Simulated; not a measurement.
## SH on Cu(110), shortbridge start, 2x2 cell: work function, bands and core levels

What would XPS and UPS show for SH on Cu(110), shortbridge start, 2x2 cell?

Method: DFT, PBE, plane-wave PAW, scalar-relativistic; PAW set soft_1.

## (1) The structure

The cell holds 5 atoms: 5 Cu. Cell: a = 3.630 Å, b = 2.567 Å, c = 20.134 Å, α = 90.0°, β = 90.0°, γ = 90.0°. It derives from Cu. Vacuum lies along c.

## (2) The clean face

The clean face is the reference for what the added atoms change.

Contents of input.yaml:

```yaml
crystal:
  lattice:
    - [3.63, 0.0, 0.0]
    - [0.0, 2.5667976157, 0.0]
    - [0.0, 0.0, 20.1335952314]
  atoms:
    - { symbol: Cu, position: [0.0, 0.0, 0.627488289] }
    - { symbol: Cu, position: [0.5, 0.5, 0.563744145] }
    - { symbol: Cu, position: [0.0, 0.0, 0.5] }
    - { symbol: Cu, position: [0.5, 0.5, 0.436255855] }
    - { symbol: Cu, position: [0.0, 0.0, 0.372511711] }
kpoints:
  mp_grid: { grid: [12, 16, 1] }
scf:
  occupations: { method: fermi_dirac, width: 0.05 }
  n_extra_bands: 12
hamiltonian:
  xc: pbe
  pseudopotentials: { kind: paw, paw: { folder: soft_1 } }
output:
  forces: true
  write_potential: true
  volumetric_format: []
  dos:
    projected: true
    de: 0.05
    e_range: [-30, 12]
    method: { smearing: { sigma: 0.1, scheme: gaussian } }
efield:
  axis: 3
  dipole_correction: true
relax:
  f_tol: 0.03
  max_steps: 50
  constraints: [{ sites: [2, 3, 4] }]
```

The run is started by

```bash
> dft run input.yaml --threads 8 --pin off --max-ram 40960MiB --backend cuda --events-out ev --progress --plain --runs-dir out
```

Numbers of over 12 decimals in the logs are rounded to 6 here.

The program printed:

```text
The last accepted step is kept in <dir> (removed where the run ends without a failure and the disk answers)
scf.n_extra_bands = 12 over 48 filled bands (N_el = 95.0): the run solves 60 bands
Engine: dft, aarch64-unknown-linux-gnu
Pseudopotentials: kind: paw
Pseudopotential: Cu, paw, valence charge 19, recommended cutoff 420 eV (normal), soft_1/Cu.paw
Functional definition: PBE
  parameter kappa = 0.804
  parameter beta = 0.066725
  exchange = pbe_x(kappa = kappa, mu = beta*pi^2/3)
  correlation = pbe_c(beta = beta)
[...]
Crystal: 5 atoms, lattice volume = 187.594 Å³
Basis set: ecut = 420 eV, 3695 PW (Γ), exchange–correlation on 50×36×270 points (8 copies of the dense FFT grid, shifted against one another)
Bands: 60, of which v1, the nominal top of the filled ones, is band 48 counted from 1 (47 counted from 0)
Symmetry: 4 space group operations
k-points: 63 of 192
Non-local potential: Cu, projectors of the file, l = 0: 3, l = 1: 2, l = 2: 3, l = 3: 1
PAW form: soft (Blöchl's): semilocal exchange-correlation on the pseudo side does not see the compensation charge
PAW one-centre angular grid: Cu, 590 points (default); XC on 64 Gauss nodes
Initial density: superposition of atomic densities (neutral atoms: chi_scale 0, normalization atom)
Initial wavefunctions: pseudopotential atomic-orbital guess
[...]
Functional: x = pbe(κ = 0.804, μ = 0.219515), c = pbe(β = 0.066725)
SCF iter   1: F=—  HF=-33127.825492 eV  |F-HF|=—  |Δ(HF+E_count)|=         —  Δρ=1.35e-1  dr2=2.11e1  ethr=3.10e-3  p=0.000 e·Å  D=3.31e-13 V/Å  ΔV_dip=-0.00 eV  dr2_dipole=3.85e-9  V_vac-E_F(+/−)=4.33/4.33 eV  ⟨swp⟩=9.3  Hψ=17376  notcnv=0  defer=54
efield: sawtooth ramp at fractional position 0.9500 (placed from the atoms, in the widest stretch of the axis that holds none; the zero of the levels goes with the place), width 0.1000; the density the first Hamiltonian is built on has a dipole p = 0.000 e·Å; the dipole correction subtracts the counter field D = 3.31e-13 V/Å, which shifts the + side's vacuum level by -0.00 eV against the − side's; the planar-averaged density in the ramp window peaks in size at 1.6e-5 e/Å³
preconditioner: auto → LDOS  [metal: Δε(μ)=0.025 eV  Ē_g=7.973 eV  σ=0.050 eV  W_gap=0.12  n_scr=36 (ndim 8)  ℏωp=20.1 eV  f_vac=0.615  D(μ)=1.93/eV (n_scr^D=8)  β→1.0]
SCF iter   2: F=—  HF=-33151.650216 eV  |F-HF|=—  |Δ(HF+E_count)|=    2.38e1  Δρ=2.82e-1  dr2=8.10e1  ethr=3.10e-3  p=0.000 e·Å  D=4.76e-6 V/Å  ΔV_dip=-0.00 eV  dr2_dipole=8.54e-8  V_vac-E_F(+/−)=3.31/3.31 eV  ⟨swp⟩=4.2  Hψ=11562  notcnv=0  defer=63  recentre
[...]
SCF iter  10: F=-33124.052454 eV  HF=-33124.052454 eV  |F-HF|=6.64e-9  |Δ(HF+E_count)|=   2.67e-6  Δρ=2.73e-5  dr2=1.09e-6  ethr=2.37e-8  p=-0.000 e·Å  D=-6.03e-7 V/Å  ΔV_dip=0.00 eV  dr2_dipole=1.08e-11  V_vac-E_F(+/−)=4.34/4.34 eV  ⟨swp⟩=17.3  Hψ=35940  notcnv=0
SCF 1 converged in 10 iterations: F = -33124.052454 eV  dr2 = 1.09e-6
  greatest PAW one-centre occupation: 1.000 electrons in one spin orbital (limit 2), on the Cu atom at site 4 (counted from 0), in its partial waves of l = 0
relax step   1: F+E_penalty+E_count = -33124.05245387 eV  Δ(F+E_penalty+E_count) = +0.000e0 eV  max|allowed force component| = 4.149e-1 eV/Å  Δτ_max = 0.0000 Å  (10 SCF iters, dr2 threshold 2.25e-5 eV, accepted)
[...]
iter 1 solved again at ethr=6.84e-6 eV; its pass at ethr=3.10e-3 eV (dr2=6.50e-3 eV) is discarded
SCF iter   1: F=—  HF=-33124.069344 eV  |F-HF|=—  |Δ(HF+E_count)|=         —  Δρ=2.52e-3  dr2=6.15e-3  ethr=6.84e-6  p=-0.000 e·Å  D=-2.80e-7 V/Å  ΔV_dip=0.00 eV  dr2_dipole=1.87e-5  V_vac-E_F(+/−)=4.34/4.34 eV  ⟨swp⟩=2.1  Hψ=11702  notcnv=0  defer=315
efield: sawtooth ramp at fractional position 0.9500 (handed on by an earlier solve), width 0.1000; the density the first Hamiltonian is built on has a dipole p = -0.000 e·Å; the dipole correction subtracts the counter field D = -2.80e-7 V/Å, which shifts the + side's vacuum level by +0.00 eV against the − side's; the planar-averaged density in the ramp window peaks in size at 2.3e-5 e/Å³
preconditioner: auto → LDOS  [metal: Δε(μ)=0.009 eV  Ē_g=8.633 eV  σ=0.050 eV  W_gap=0.04  n_scr=36 (ndim 8)  ℏωp=20.1 eV  f_vac=0.617  D(μ)=2.20/eV (n_scr^D=8)  β→1.0]
[...]
SCF 2 converged in 6 iterations: F = -33124.068048 eV  dr2 = 1.23e-6
[...]
relax step   2: F+E_penalty+E_count = -33124.06804817 eV  Δ(F+E_penalty+E_count) = -1.559e-2 eV  max|allowed force component| = 2.619e-1 eV/Å  Δτ_max = 0.0352 Å  (6 SCF iters, dr2 threshold 1.08e-5 eV, accepted)
[...]
SCF 3 converged in 8 iterations: F = -33124.078587 eV  dr2 = 1.86e-6
relax step   3: F+E_penalty+E_count = -33124.07858684 eV  Δ(F+E_penalty+E_count) = -1.054e-2 eV  max|allowed force component| = 1.576e-2 eV/Å  Δτ_max = 0.0498 Å  (8 SCF iters, dr2 threshold 4.29e-6 eV, accepted)
[...]
SCF 4 converged in 4 iterations: F = -33124.078589 eV  dr2 = 5.35e-8
relax step   4: F+E_penalty+E_count = -33124.07858878 eV  Δ(F+E_penalty+E_count) = -1.937e-6 eV  max|allowed force component| = 1.533e-2 eV/Å  Δτ_max = 0.0000 Å  (4 SCF iters, accepted)
[...]
SCF converged after 4 iterations
Free energy (F): -33124.078589 eV
Harris-Foulkes:  -33124.078589 eV  (|F-HF|=5.32e-9)
Internal energy: -33124.061593 eV  (E = F + TS)
E sigma→0 (E₀):  -33124.070091 eV
Entropy (-TS):   -0.016996 eV (-3.399 meV/atom)
Fermi energy:    2.187792 eV
Dipole field:    D = -0.001943 V/Å  (p = -0.002014 e·Å, saw-weighted, corrected)
Work function:   Φ+ = 4.3863 eV   Φ− = 4.3471 eV
Levels:          The Fermi level and band energies are counted from a zero that moves with the ramp; work functions are not
--- Per-component energies (eV) ---
  E_band       = -3154.382106
  E_kinetic    = 1304.810447
  E_local      = -162184.276362  (includes V_loc(G=0)·N_el)
  E_nonlocal   = 4464.694619
  E_hartree    = 78714.385320
  E_xc         = -339.806098
  E_vxc        = -438.330836  (∫ρ·V_xc dr)
  E_paw        = -9087.330587  (= ΣΔE_a)
  E_vpaw       = -3730.075441  (= ΣTr[D̂ρ^β])
  E_aug_tail   = 0.004822  (compensation charges beyond the density's cutoff)
  E_efield     = 0.000002  (sawtooth field / dipole correction)
  E_vefield    = -0.001497  (∫n·V_field dr)
  E_ewald      = 54003.456245
  E_smearing   = -0.016996  (= −TS)
  E_closure    = -0.000000  (closes the sum)
  Σ components = -33124.078589   (vs F -33124.078589, Δ=0.00e0)
--- Forces (eV/Å), atoms counted from 1 ---
  atom   1  Cu     0.00000000     0.00000000     0.01532797
  atom   2  Cu     0.00000000     0.00000000     0.00066124
  atom   3  Cu     0.00000000     0.00000000    -0.11633433
  atom   4  Cu     0.00000000     0.00000000    -0.32863638
  atom   5  Cu     0.00000000     0.00000000     0.42903469
  max |Σ_I F_I| component: 5.32e-5 eV/Å
--- Band table (eV; the first three rows and the last of 63) ---
  k-point 0: bands = [... 44 lower, 0.6844, 0.7630, 0.8547, 1.0153, 2.7515, 4.8683, 5.2465, 6.5717, ... 8 higher]
  k-point 1: bands = [... 44 lower, 0.6661, 0.7824, 0.8040, 1.0602, 2.8446, 5.0541, 5.3358, 6.6596, ... 8 higher]
  k-point 2: bands = [... 44 lower, 0.6296, 0.6740, 0.8293, 1.1831, 3.1148, 5.5687, 5.5990, 6.9217, ... 8 higher]
  k-point 62: bands = [... 44 lower, 0.8976, 2.4191, 2.6410, 4.8004, 5.2436, 6.1334, 6.2637, 6.8772, ... 8 higher]
--- Relaxed structure (4 steps of the walk, 4 accepted, 0 SCFs on fresh bases) ---
  F+E_penalty+E_count = -33124.07858878 eV   max|allowed force component| = 1.533e-2 eV/Å
  atoms:
    - { symbol: Cu, position: [0.0, 0.0, 0.623266] }
    - { symbol: Cu, position: [0.5, 0.5, 0.565948] }
    - { symbol: Cu, position: [0.0, 0.0, 0.500000] }
    - { symbol: Cu, position: [0.5, 0.5, 0.436256] }
    - { symbol: Cu, position: [0.0, 0.0, 0.372512] }
```

The job ended after 4.9 s (1 × NVIDIA GB200 with 8 threads of Arm Neoverse V2, shared host; peak memory 1.4 GiB).

The steps of the relaxation:

```
step  energy less that of the first step (eV)  largest force component (eV/Å)
   1                                   0.0000                          0.4149
   2                                  -0.0156                          0.2619
   3                                  -0.0261                          0.0158
   4                                  -0.0261                          0.0153
```

The run keeps the 4 symmetry operations that it works with, so distortions that break them were not tested.

The atoms that moved most (Å):

```
atom     dx     dy      dz  length
 Cu1  0.000  0.000  -0.085   0.085
 Cu2  0.000  0.000   0.044   0.044
```

This step gave:

- free energy: -33124.0786 eV
- energy at zero smearing: -33124.0701 eV
- smearing term TS: 0.01700 eV
- Fermi energy: 2.188 eV
- symmetry operations: 4
- zero of energy: Fermi level
- share of occupied states in no projected shell: 0.0127 of the occupied states in the window
- DOS at the Fermi level: 2.159 states/eV/cell
- work function, upper face: 4.385 eV
- work function, lower face: 4.348 eV

This run's widths, added to any smearing of the DOS itself: Gaussian 0.3 eV, Lorentzian 0.1 eV plus 0.05 an eV of depth. Intensity against binding energy, zero at the Fermi level; values in % of the maximum within 13 eV:

```
binding energy (eV)  21.2 eV  150 eV  250 eV  1486.7 eV  5414.7 eV
               -1.0    0.772   0.757   0.761      0.799       1.19
               -0.5     1.15    1.12    1.13       1.21       2.09
                0.0     3.49    3.10    3.14       4.31       17.0
                0.5     6.96    6.38    6.44       8.33       29.0
                1.0     17.0    16.6    16.6       18.4       38.0
                1.5     89.0    89.1    89.0       89.1       91.4
                2.0     90.9    90.4    90.7       91.3       93.0
                2.5     77.3    76.4    76.9       77.7       81.7
                3.0     68.7    67.5    68.2       69.2       73.5
                3.5     48.8    47.9    48.4       49.4       57.3
                4.0     35.1    33.7    34.4       36.5       52.3
                4.5     18.7    17.7    18.1       20.5       43.2
                5.0     7.46    6.91    7.06       9.05       30.4
                5.5     3.73    3.31    3.39       5.27       26.2
                6.0     2.28    1.93    1.98       3.72       23.2
                6.5     1.50    1.22    1.26       2.70       18.9
                7.0    0.980   0.786   0.809       1.82       13.3
                7.5    0.738   0.574   0.592       1.47       11.4
                8.0    0.587   0.444   0.459       1.23      10.00
                8.5    0.426   0.337   0.347      0.825       6.21
                9.0    0.286   0.255   0.260      0.413       2.13
                9.5    0.225   0.209   0.212      0.285       1.09
               10.0    0.188   0.178   0.180      0.226      0.728
```

The planar mean, electrostatic potential oscillates, so the rows of the table below give means over windows of 1.19 Å about each position, cut where the curve ends. Its maxima inside the range that stand out by 2 % of the span (Å: eV): 8.2: -7.42, 9.4: -7.57, 10.7: -6.79, 11.9: -9.76. Its minima: 7.6: -10.7, 8.8: -11.4, 10.0: -11.4, 11.5: -11.6, 12.5: -11.2.

From the Fermi level. Table of planar mean, electrostatic potential by z; means over each step:

z (Å), planar mean, electrostatic potential (eV) and a bar from the least value:
```
     0.59        4.4 ##############################
     1.78        4.3 ##############################
     2.97        4.3 ##############################
     4.17        4.3 ##############################
     5.35        4.2 ##############################
     6.54        0.6 ######################
     7.73       -9.0 ##
     8.93       -9.6 #
    10.12       -9.5 #
    11.30       -9.9 
    12.49       -9.4 #
    13.69        2.1 #########################
    14.88        4.3 ##############################
    16.06        4.4 ##############################
    17.25        4.4 ##############################
    18.44        4.4 ##############################
    19.63        4.4 ##############################
```

The spectra weight each projected shell by its atomic cross section (Dirac–Hartree–Slater) and angular factor, for linear light with the analyser at 0° from the polarisation. Broadening, on top of any smearing of the DOS itself: a Gaussian of 0.3 eV and a Lorentzian of 0.1 eV plus 0.05 times the binding energy (full widths), Fermi edge at 77 K. Each atom is damped by exp[−depth/(λ cos θ)], θ = 60° from the normal, λ from the universal curve. Curves are cut 10 eV under the photon energy, above any shell that the free atom's threshold puts out of reach, or at the lower edge of the window: 10.2 eV at 21.2 eV, 10.2 eV at 150 eV, 10.2 eV at 250 eV, 10.2 eV at 1486.7 eV and 10.2 eV at 5414.7 eV. Dipole terms alone, which is rough above 3 keV; no background, satellites or final-state effects.

Share of each shell in the spectrum's area (%), by photon energy:

```
shell  21.2 eV  150 eV  250 eV  1486.7 eV  5414.7 eV
Cu 4s      1.3     0.4     0.5        5.4       41.8
Cu 3d     98.3    99.6    99.5       94.5       57.8
```

At the Fermi level the DOS is 2.16 states/eV a cell.

(Part 1 of 4 ends here.)

[Logs are printed without paths, hosts, clocks, repeated set-up lines and the standing remarks that a program may print on its own settings, such as how far it seeks lower states.]

[Hosts, paths, dates, database ids (printed as entryN), source tags and the programs' standing remarks are cut or masked in the printed files.]

[Maps of the electrostatic potential energy from the program leave out the sawtooth potential of an applied field or a dipole correction, so their vacuum need not be flat; work functions include it.]
